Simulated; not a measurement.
**AlGaP2 (zincblende [001] superlattice): a band-gap study from LDA to G0W0 at the band limit**

Wanted: the gap of AlGaP2 (zincblende [001] superlattice) by functionals, hybrids and G0W0, carried to the basis limit, with what remains uncertain.

Calculated with an electronic-structure code; density functionals, hybrids, G0W0, plane waves, PAW.

## Step 1: The starting structure

The cell holds 24 atoms: 6 Ga, 12 P and 6 Al. Cell: a = 3.830 Å, b = 3.830 Å, c = 32.440 Å, α = 90.0°, β = 90.0°, γ = 90.0°. It derives from GaP. Regions: GaP, 12 atoms (6 Ga and 6 P); AlP, 12 atoms (6 Al and 6 P). The structure's axis is c.

The structure was relaxed with LDA. The runs that relaxed it are not among those shown. The default PAW set here is soft_2. Its files were made with PBE.

## Step 2: LDA bands

The cheap functional maps the bands first; the places of the edges decide which points the dearer methods must see.

This step: DFT, LDA, plane waves, PAW.

The input, input.yaml:

```yaml
crystal:
  lattice:
    - [3.8299841235, 0.0, 0.0]
    - [0.0, 3.8299841235, 0.0]
    - [0.0, 0.0, 32.4397634026]
  atoms:
    - { symbol: Ga, position: [0.0, 0.0, 0.0224343853] }
    - { symbol: P, position: [0.5, 0.0, 0.0637954948] }
    - { symbol: Ga, position: [0.5, 0.5, 0.1051226215] }
    - { symbol: P, position: [0.0, 0.5, 0.1464623437] }
    - { symbol: Ga, position: [0.0, 0.0, 0.1878039004] }
    - { symbol: P, position: [0.5, 0.0, 0.2291456451] }
    - { symbol: Ga, position: [0.5, 0.5, 0.2704873897] }
    - { symbol: P, position: [0.0, 0.5, 0.3118289465] }
    - { symbol: Ga, position: [0.0, 0.0, 0.3531686687] }
    - { symbol: P, position: [0.5, 0.0, 0.3944957954] }
    - { symbol: Ga, position: [0.5, 0.5, 0.4358569048] }
    - { symbol: P, position: [0.0, 0.5, 0.4773690039] }
    - { symbol: Al, position: [0.0, 0.0, 0.5191990442] }
    - { symbol: P, position: [0.5, 0.0, 0.5611632729] }
    - { symbol: Al, position: [0.5, 0.5, 0.6031584752] }
    - { symbol: P, position: [0.0, 0.5, 0.6451568191] }
    - { symbol: Al, position: [0.0, 0.0, 0.6871513693] }
    - { symbol: P, position: [0.5, 0.0, 0.7291456451] }
    - { symbol: Al, position: [0.5, 0.5, 0.7711399209] }
    - { symbol: P, position: [0.0, 0.5, 0.8131344711] }
    - { symbol: Al, position: [0.0, 0.0, 0.855132815] }
    - { symbol: P, position: [0.5, 0.0, 0.8971280172] }
    - { symbol: Al, position: [0.5, 0.5, 0.9390922459] }
    - { symbol: P, position: [0.0, 0.5, 0.9809222863] }
kpoints:
  mp_grid: { grid: [6, 6, 2] }
  band_path:
    path:
      - [[0.0, 0.0, 0.0], [0.0, 0.5, 0.0], [0.5, 0.5, 0.0], [0.0, 0.0, 0.0], [0.0, 0.0, 0.5], [0.0, 0.5, 0.5], [0.5, 0.5, 0.5], [0.0, 0.0, 0.5]]
      - [[0.0, 0.5, 0.0], [0.0, 0.5, 0.5]]
      - [[0.5, 0.5, 0.0], [0.5, 0.5, 0.5]]
    npoints: 10
hamiltonian:
  xc: lda
scf:
  occupations: { method: fermi_dirac, width: 0.02 }
  n_extra_bands: 12
output:
  eigenvalues: true
  write_density: true
  write_potential: true
  elf: true
  volumetric_format: npy
```

Command:

```bash
$ dft run input.yaml --threads 3 --pin off --max-ram 92160MiB --backend cuda --events-out ev --progress --plain --runs-dir out --devices 1 --max-vram 13GiB  # rebuilt from the run's record
```

Numbers of over 12 decimals in the logs are rounded to 6 here.

Output:

```text
scf.n_extra_bands = 12 over 78 filled bands (N_el = 156.0): the run solves 90 bands
GPUs: using 1 of 1 available (devices: 1).
Engine: dft, x86_64-unknown-linux-gnu
Pseudopotentials: kind: paw
Pseudopotential: Ga, paw, valence charge 13, recommended cutoff 420 eV (normal), Ga.paw
Pseudopotential: P, paw, valence charge 5, recommended cutoff 420 eV (normal), P.paw
Pseudopotential: Al, paw, valence charge 3, recommended cutoff 420 eV (normal), Al.paw
Functional definition: SPW92
  exchange = slater_x
  correlation = pw_c
device memory: the entry about to start is reckoned to put 6.9 GiB on a device that reports 51.2 GiB free (of which the cap on the GPU budget leaves the run 13.0 GiB)
GPU FFT provider: cuFFT
GPU libraries: cuBLAS 13.8.2, cuFFT 12.4.0, cuSOLVER 12.3.4
Crystal: 24 atoms, lattice volume = 475.852 Å³
Basis set: ecut = 420 eV, 9269 PW (Γ)
Bands: 90, of which v1, the nominal top of the filled ones, is band 78 counted from 1 (77 counted from 0)
Symmetry: 8 space group operations
Space group: P-4m2 (ITA 115), of the structure as read, at distance tolerance 7.8e-5 Å
k-points: 20 of 72
Non-local potential: Ga, projectors of the file, l = 0: 2, l = 1: 2, l = 2: 3, l = 3: 1
Non-local potential: P, projectors of the file, l = 0: 2, l = 1: 2, l = 2: 2
Non-local potential: Al, projectors of the file, l = 0: 2, l = 1: 2, l = 2: 1
PAW form: soft (Blöchl's): semilocal exchange-correlation on the pseudo side does not see the compensation charge
PAW frozen core: Ga, regenerated for the run's functional, and the local potential with it (the file was generated under x = pbe(κ = 0.804, μ = 0.219515), c = pbe(β = 0.066725))
PAW frozen core: P, regenerated for the run's functional, and the local potential with it (the file was generated under x = pbe(κ = 0.804, μ = 0.219515), c = pbe(β = 0.066725))
PAW frozen core: Al, regenerated for the run's functional, and the local potential with it (the file was generated under x = pbe(κ = 0.804, μ = 0.219515), c = pbe(β = 0.066725))
PAW one-centre angular grid: Ga, 590 points (default); XC on 64 Gauss nodes
PAW one-centre angular grid: P, 110 points (default); XC on 64 Gauss nodes
PAW one-centre angular grid: Al, 110 points (default); XC on 64 Gauss nodes
Initial density: superposition of atomic densities (neutral atoms: chi_scale 0, normalization atom), corrected by the library's trained network
Initial wavefunctions: pseudopotential atomic-orbital guess
GPU buffer pool allocated for 164025 grid points (all kernels)
GPU transforms: local potential and band sums: pruned to the plane-wave sphere, on 25×25×225
Functional: x = slater, c = lda
SCF iter   1: F=—  HF=-34042.829617 eV  |F-HF|=—  |Δ(HF+E_count)|=         —  Δρ=5.65e-3  dr2=1.43e-1  ethr=1.77e-3  ⟨swp⟩=10.9  Hψ=8872  notcnv=0  defer=1
preconditioner: auto → Resta (q_TF=auto, 2.266 Å⁻¹)  ε∞=4.4  [insulator: Δε(μ)=1.136 eV  Ē_g=11.517 eV  σ=0.020 eV  W_gap=1.00  n_scr=90 (ndim 8)  ℏωp=21.3 eV  f_vac=0.000  D(μ)=0.00/eV (n_scr^D=0)  ε∞_Penn≈4.4]
SCF iter   2: F=—  HF=-34042.794415 eV  |F-HF|=—  |Δ(HF+E_count)|=   3.52e-2  Δρ=2.83e-3  dr2=3.24e-2  ethr=9.17e-5  ⟨swp⟩=2.8  Hψ=2849  notcnv=0  defer=110
SCF iter   3: F=—  HF=-34042.786982 eV  |F-HF|=—  |Δ(HF+E_count)|=   7.43e-3  Δρ=5.26e-4  dr2=1.79e-3  ethr=2.08e-5  ⟨swp⟩=2.5  Hψ=2778  notcnv=0  defer=110
SCF iter   4: F=—  HF=-34042.786872 eV  |F-HF|=—  |Δ(HF+E_count)|=   1.11e-4  Δρ=2.15e-4  dr2=4.11e-4  ethr=1.15e-6  ⟨swp⟩=2.7  Hψ=3403  notcnv=0  defer=110
SCF iter   5: F=—  HF=-34042.786628 eV  |F-HF|=—  |Δ(HF+E_count)|=   2.43e-4  Δρ=5.73e-5  dr2=2.48e-5  ethr=2.63e-7  ⟨swp⟩=2.1  Hψ=3255  notcnv=0  defer=110
SCF iter   6: F=—  HF=-34042.786701 eV  |F-HF|=—  |Δ(HF+E_count)|=   7.26e-5  Δρ=2.26e-5  dr2=3.56e-6  ethr=1.59e-8  ⟨swp⟩=2.1  Hψ=3368  notcnv=0  defer=110
SCF iter   7: F=—  HF=-34042.786701 eV  |F-HF|=—  |Δ(HF+E_count)|=   1.96e-7  Δρ=5.33e-6  dr2=2.83e-7  ethr=2.28e-9  ⟨swp⟩=2.3  Hψ=3283  notcnv=0  defer=110
SCF iter   8: F=-34042.786701 eV  HF=-34042.786701 eV  |F-HF|=5.13e-8  |Δ(HF+E_count)|=   4.80e-9  Δρ=2.30e-6  dr2=4.33e-8  ethr=6.41e-11  ⟨swp⟩=12.2  Hψ=6926  notcnv=0
SCF 1 converged in 8 iterations: F = -34042.786701 eV  dr2 = 4.33e-8
[...]
device memory: the entry about to start is reckoned to put 6.1 GiB on a device that reports 52.8 GiB free (of which the cap on the GPU budget leaves the run 13.0 GiB)
NSCF: frozen V_eff on 93 k-points
SCF converged after 8 iterations
Free energy (F): -34042.786701 eV
Harris-Foulkes:  -34042.786701 eV  (|F-HF|=5.13e-8)
Internal energy: -34042.786701 eV  (E = F + TS)
E sigma→0 (E₀):  -34042.786701 eV
Fermi energy:    6.801345 eV
--- Per-component energies (eV) ---
  E_band       = -379.792028
  E_kinetic    = 1693.307484
  E_local      = -45676.896194  (includes V_loc(G=0)·N_el)
  E_nonlocal   = 3053.149928
  E_hartree    = 22212.003049
  E_xc         = -1389.298490
  E_vxc        = -1265.887920  (∫ρ·V_xc dr)
  E_paw        = -20618.796170  (= ΣΔE_a)
  E_vpaw       = -2607.427631  (= ΣTr[D̂ρ^β])
  E_aug_tail   = -0.000708  (compensation charges beyond the density's cutoff)
  E_ewald      = 6671.631004
  E_core_change = 12.113396  (= ΣΔE_core)
  E_smearing   = -0.000000  (= −TS)
  E_closure    = 0.000000  (closes the sum)
  Σ components = -34042.786701   (vs F -34042.786701, Δ=0.00e0)
--- Band table (eV; the first three rows and the last of 20) ---
  k-point 0: bands = [... 74 lower, 5.8500, 6.1880, 6.2209, 6.2209, 7.3725, 7.5884, 7.7606, 7.9046, ... 8 higher]
  k-point 1: bands = [... 74 lower, 5.9242, 6.1047, 6.2101, 6.2101, 7.3722, 7.6016, 7.7650, 7.7887, ... 8 higher]
  k-point 2: bands = [... 74 lower, 5.8211, 5.8436, 5.8872, 6.1254, 7.9009, 8.0943, 8.1625, 8.5250, ... 8 higher]
  k-point 19: bands = [... 74 lower, 3.5962, 3.5962, 3.6005, 3.6159, 7.4569, 7.4928, 7.8178, 7.8245, ... 8 higher]
```

It took 18 s on 1 × NVIDIA H100 80GB HBM3 (shared by 6 runs) with 3 threads of AMD EPYC 7R13 (Zen 3), shared host; peak memory 1.3 GiB; 30 s of CPU time.

Reading the cycles: dr2 is the Hartree energy of the density residual (eV), the measure of convergence; HF is the Harris–Foulkes estimate of the energy, which meets the free energy F at convergence.

This step gave:

```
filled bands         : 78
gap                  : 1.151 eV
valence top at       : Γ
conduction bottom at : Z
least direct gap     : 1.152 eV
```

The gap is indirect, with the least direct gap 0.000 eV higher.

The electronic bands at the labelled points (eV, zero at the top of the highest nominally filled band):

| point | band 75 | band 76 | band 77 | band 78 | band 79 | band 80 | band 81 | band 82 |
| --- | --- | --- | --- | --- | --- | --- | --- | --- |
| Γ | -0.37 | -0.03 | 0.00 | 0.00 | 1.15 | 1.37 | 1.54 | 1.68 |
| halfway | -0.68 | -0.58 | -0.47 | -0.24 | 2.00 | 2.16 | 2.21 | 2.37 |
| X | -1.07 | -1.07 | -1.06 | -1.05 | 1.91 | 1.93 | 2.47 | 2.49 |
| halfway | -1.88 | -1.88 | -1.87 | -1.87 | 2.27 | 2.28 | 2.32 | 2.34 |
| M | -2.57 | -2.57 | -2.57 | -2.57 | 1.20 | 1.23 | 1.79 | 1.84 |
| halfway | -1.19 | -1.18 | -1.07 | -1.06 | 2.27 | 2.81 | 2.83 | 3.21 |
| Γ | -0.37 | -0.03 | 0.00 | 0.00 | 1.15 | 1.37 | 1.54 | 1.68 |
| halfway | -0.33 | -0.07 | -0.01 | -0.01 | 1.15 | 1.37 | 1.54 | 1.60 |
| Z | -0.30 | -0.12 | -0.01 | -0.01 | 1.15 | 1.38 | 1.54 | 1.57 |
| halfway | -0.65 | -0.63 | -0.43 | -0.24 | 2.01 | 2.11 | 2.31 | 2.36 |
| R | -1.09 | -1.09 | -1.07 | -1.07 | 1.95 | 1.98 | 2.33 | 2.33 |
| halfway | -1.89 | -1.88 | -1.87 | -1.87 | 2.28 | 2.29 | 2.36 | 2.36 |
| A | -2.62 | -2.62 | -2.62 | -2.60 | 1.24 | 1.27 | 1.60 | 1.60 |
| halfway | -1.25 | -1.25 | -1.05 | -1.04 | 2.37 | 2.47 | 3.12 | 3.19 |
| Z | -0.30 | -0.12 | -0.01 | -0.01 | 1.15 | 1.38 | 1.54 | 1.57 |
| jump to X | -1.07 | -1.07 | -1.06 | -1.05 | 1.91 | 1.93 | 2.47 | 2.49 |
| halfway | -1.10 | -1.09 | -1.07 | -1.07 | 1.92 | 1.95 | 2.39 | 2.40 |
| R | -1.09 | -1.09 | -1.07 | -1.07 | 1.95 | 1.98 | 2.33 | 2.33 |
| jump to M | -2.57 | -2.57 | -2.57 | -2.57 | 1.20 | 1.23 | 1.79 | 1.84 |
| halfway | -2.59 | -2.59 | -2.59 | -2.58 | 1.22 | 1.25 | 1.67 | 1.69 |
| A | -2.62 | -2.62 | -2.62 | -2.60 | 1.24 | 1.27 | 1.60 | 1.60 |

Valence density in the ca plane at fractional y = 0.000, with atoms of Ga and P and Al within 0.2 Å of it. It is the smooth field of the valence electrons, not physical close to the nuclei.

Values in e/Å³, 6 rows by 16 columns, each cell a mean:
```
 7  2  0  0  0  2  7  0  0  0  0  8  1  0  0  0
 0  1  0  0  0  0  0  1  0  0  0  0  1  0  0  0
 0  1  0  0  0  0  0  0  0  0  0  0  1  0  0  0
 0  1  1  0  0  0  0  1  0  0  0  0  1  0  0  0
 1  1  0  0  0  0  1  0  0  0  0  1  1  0  0  0
13  4  0  0  0  3 14  0  0  0  0 16  1  0  0  0
```
Columns run along c (16.0 Å, from fractional 0.00 to 0.49 of the cell), rows up along a (3.8 Å). Atoms in or near the plane, at fractional coordinates: Ga at (0.02, 0.00), P at (0.06, 0.50), Ga at (0.19, 0.00), P at (0.23, 0.50), Ga at (0.35, 0.00), P at (0.39, 0.50).

Electrostatic potential energy in the ca plane at fractional y = 0.000, with atoms of Ga and P and Al within 0.2 Å of it. With pseudopotentials it is smooth inside the atoms' cores, unlike the true potential.

Values in eV, 6 rows by 16 columns, each cell a mean:
```
-14  -8   8  10   9  -7 -15   5  10  10   2 -16  -4   9  10   8
  2  -3  -6   9  10   5  -1  -9   5  10   8   0  -5  -2  10   9
  9 -23 -43   6  10  10  -1 -51  -8  10  10   7 -36 -31   9  10
  8 -17 -35   7  10   9   1 -42  -4  10  10   7 -28 -24   9  10
 -4  -2   2  10  10   2  -5   0   8  10   7  -6  -1   4  10   9
-15 -10   9  11   9  -9 -16   4  10  10   1 -16  -5  10  11   8
```
Columns run along c (16.0 Å, from fractional 0.00 to 0.49 of the cell; values clipped at the 3rd and 97th percentile), rows up along a (3.8 Å). Atoms in or near the plane, at fractional coordinates: Ga at (0.02, 0.00), P at (0.06, 0.50), Ga at (0.19, 0.00), P at (0.23, 0.50), Ga at (0.35, 0.00), P at (0.39, 0.50).

## Step 3: LDA+SOC

Spin-orbit coupling can split or shift the edges; a non-collinear run measures by how much.

This step: DFT, LDA with spin-orbit coupling, plane waves, PAW.

input.yaml: that of step 2 with these lines changed.

```diff
@@ -34,6 +34,9 @@
     path:
-      - [[0.0, 0.0, 0.0], [0.0, 0.5, 0.0], [0.5, 0.5, 0.0], [0.0, 0.0, 0.0], [0.0, 0.0, 0.5], [0.0, 0.5, 0.5], [0.5, 0.5, 0.5], [0.0, 0.0, 0.5]]
-      - [[0.0, 0.5, 0.0], [0.0, 0.5, 0.5]]
-      - [[0.5, 0.5, 0.0], [0.5, 0.5, 0.5]]
-    npoints: 10
+      - [0.0, 0.0, 0.0]
+      - [0.0, 0.5, 0.0]
+      - [0.5, 0.5, 0.0]
+      - [0.0, 0.0, 0.5]
+      - [0.0, 0.5, 0.5]
+      - [0.5, 0.5, 0.5]
+    npoints: 1
 hamiltonian:
@@ -42,8 +45,7 @@
   occupations: { method: fermi_dirac, width: 0.02 }
-  n_extra_bands: 12
+  n_extra_bands: 24
+magnetization:
+  noncollinear: true
+  spin_orbit: true
 output:
   eigenvalues: true
-  write_density: true
-  write_potential: true
-  elf: true
-  volumetric_format: npy
```

Output:

```text
[...]
GPUs: using 1 of 1 available (devices: 1).
[...]
non-collinear run that drives no moment, with spin-orbit: no starting moment large enough to seed its density (crystal.atoms[].spin), no starting occupations that ask for one, no magnetisation constraint and no magnetic field, so the semilocal B_xc is pinned to zero
[...]
GPU FFT provider: cuFFT
[...]
k-point 0: bands = [... 152 lower, 6.2285, 6.2285, 6.2475, 6.2475, 7.3722, 7.3722, 7.5883, 7.5883, ... 20 higher]
  k-point 1: bands = [... 152 lower, 6.1982, 6.1982, 6.2364, 6.2364, 7.3719, 7.3719, 7.6014, 7.6014, ... 20 higher]
  k-point 2: bands = [... 152 lower, 5.8900, 5.8921, 6.1260, 6.1294, 7.8998, 7.9014, 8.0937, 8.0947, ... 20 higher]
  k-point 19: bands = [... 152 lower, 3.6054, 3.6054, 3.6179, 3.6179, 7.4565, 7.4565, 7.4925, 7.4925, ... 20 higher]
[key lines of the parts left out:]
SCF converged after 10 iterations
Magnetization: |M| = 0.0000 μB,  M = (+0.0000, +0.0000, +0.0000) μB
Free energy (F): -34043.273875 eV
Fermi energy:    6.809514 eV
```

Elapsed: 14 s, on 1 × NVIDIA H100 80GB HBM3 (shared by 6 runs) with 3 threads; peak memory 1.4 GiB.

This step gave:

| Item | Value |
| --- | --- |
| gap | 1.124 eV |
| valence top at | Γ |
| conduction bottom at | Z |
| least direct gap | 1.125 eV |

The gap stands −0.03 eV against LDA.

## Step 4: HSE06

The screened hybrid is the usual rung above semilocal functionals: a quarter of exact exchange, cut off beyond a few ångström.

This step: DFT, HSE06, plane waves, PAW.

input.yaml: that of step 3 with these lines changed.

```diff
@@ -31,3 +31,3 @@
 kpoints:
-  mp_grid: { grid: [6, 6, 2] }
+  mp_grid: { grid: [4, 4, 1] }
   band_path:
@@ -42,9 +42,6 @@
 hamiltonian:
-  xc: lda
+  xc: hse06
 scf:
-  occupations: { method: fermi_dirac, width: 0.02 }
-  n_extra_bands: 24
-magnetization:
-  noncollinear: true
-  spin_orbit: true
+  occupations: { method: fixed }
+  n_extra_bands: 12
 output:
```

Output:

```text
[...]
GPUs: using 1 of 1 available (devices: 1).
[...]
davidson cushion auto → on  (no smearing: the cushion is to keep the highest requested band from converging to the state above it; pin scf.eigensolver.cushion to override)
[...]
GPU FFT provider: cuFFT
GPU libraries: cuBLAS 13.8.2, cuFFT 12.4.0, cuSOLVER 12.3.4
Crystal: 24 atoms, lattice volume = 475.852 Å³
Basis set: ecut = 420 eV, 9269 PW (Γ)
[...]
E sigma→0 (E₀):  -35015.776263 eV
Fermi energy:    5.988271 eV
[...]
--- Band table (eV; the first three rows and the last of 6) ---
  k-point 0: bands = [... 74 lower, 5.5963, 5.9807, 5.9883, 5.9883, 7.9442, 8.1801, 8.3616, 8.5396, ... 8 higher]
  k-point 1: bands = [... 74 lower, 5.2925, 5.3616, 5.4849, 5.7315, 8.8610, 9.0476, 9.1039, 9.4162, ... 8 higher]
  k-point 2: bands = [... 74 lower, 4.8385, 4.8401, 4.8542, 4.8618, 8.9268, 8.9504, 9.4824, 9.5006, ... 8 higher]
  k-point 5: bands = [... 74 lower, 3.1962, 3.1994, 3.1999, 3.1999, 7.9781, 8.0076, 8.5876, 8.6394, ... 8 higher]
[key lines of the parts left out:]
Free energy (F): -35015.776263 eV
```

It took 75 s on 1 × NVIDIA H100 80GB HBM3 (shared by 6 runs) with 3 threads; peak memory 2.1 GiB.

Numbers from this step:

```yaml
gap: 1.955 eV
valence_top_at: Γ
conduction_bottom_at: Z
least_direct_gap: 1.956 eV
```

The gap stands +0.80 eV against LDA.

## Step 5: G0W0, 4×4×1 mesh, 359 empty bands, screening to 48 eV

G0W0 replaces the xc potential by the self-energy, built once from these orbitals. Only a window of levels is corrected, while the sums run over the empty bands that the input names.

This step: G0W0 on LDA, plane waves, PAW.

input.yaml: that of step 4 with these lines changed.

```diff
@@ -32,17 +32,11 @@
   mp_grid: { grid: [4, 4, 1] }
-  band_path:
-    path:
-      - [0.0, 0.0, 0.0]
-      - [0.0, 0.5, 0.0]
-      - [0.5, 0.5, 0.0]
-      - [0.0, 0.0, 0.5]
-      - [0.0, 0.5, 0.5]
-      - [0.5, 0.5, 0.5]
-    npoints: 1
 hamiltonian:
-  xc: hse06
+  xc: lda
 scf:
   occupations: { method: fixed }
-  n_extra_bands: 12
-output:
-  eigenvalues: true
+gw:
+  n_empty_bands: 359
+  ecut_chi: 48
+  qp_bands: [v4, c4]
+  qp_kpoints: band_edges
+  screening: { model: contour_deformation }
```

Output:

```text
GPUs: using 1 of 1 available (devices: 1).
[...]
GPU FFT provider: cuFFT
GPU libraries: cuBLAS 13.8.2, cuFFT 12.4.0, cuSOLVER 12.3.4
Crystal: 24 atoms, lattice volume = 475.852 Å³
Basis set: ecut = 420 eV, 9269 PW (Γ)
Bands: 102, of which v1, the nominal top of the filled ones, is band 78 counted from 1 (77 counted from 0)
Symmetry: 8 space group operations
[...]
k-points: 6 of 16
[...]
0    82      7.9066    -6.6660    -3.6678   -10.9739  0.7885     8.5513     8.5467  root
[...]
5    79      7.4185    -5.7950    -3.4624    -9.7670  0.7927     7.9307     7.9281  root
     5    80      7.4490    -5.8536    -3.4667    -9.8256  0.7927     7.9568     7.9543  root
     5    81      8.0122    -6.2413    -3.5517   -10.3346  0.7891     8.5572     8.5538  root
     5    82      8.0643    -6.3658    -3.5633   -10.4648  0.7895     8.6031     8.5999  root
[key lines of the parts left out:]
SCF converged after 8 iterations
Free energy (F): -34042.331720 eV
Fermi energy:    6.239318 eV
```

Wall time 25 s (1 × NVIDIA H100 80GB HBM3 (shared by 6 runs) with 3 threads); peak memory 1.8 GiB.

This step gave:

* bands summed: 437
* RPA ε∞ on this mesh (eigenvalues): 9.303, 11.85, 11.85
* plane waves in the screening matrix: 329
* G0W0 gap on the mesh: 1.574 eV
* k of the valence top: 0, 0, 0
* k of the conduction bottom: 0, 0, 0
* starting gap on the mesh: 1.130 eV
* least direct G0W0 gap on the computed points: 1.574 eV

The gap on the mesh goes from 1.13 eV to 1.57 eV, a correction of +0.44 eV. Between the two edge states, bare exchange in place of the xc potential would open the gap by 5.78 eV, and correlation takes back 5.34 eV. The start differs from the 1.15 eV found before because the density comes from another mesh.

(Part 1 of 2 ends here.)

[Paths, hosts, dates, memory and timing lines, banners, echoed tables and standing remarks are left out of the program output.]

[Logs are printed without paths, hosts, clocks, repeated set-up lines and the standing remarks that a program may print on its own settings, such as how far it seeks lower states.]

[Runs of the session that timed out or met a known fault of the program may be left out.]

[Cells called generated may have been cut or substituted from an entry of the Crystallography Open Database or the Materials Project.]

[Hosts, paths, dates, database ids (printed as entryN), source tags and the programs' standing remarks are cut or masked in the printed files.]
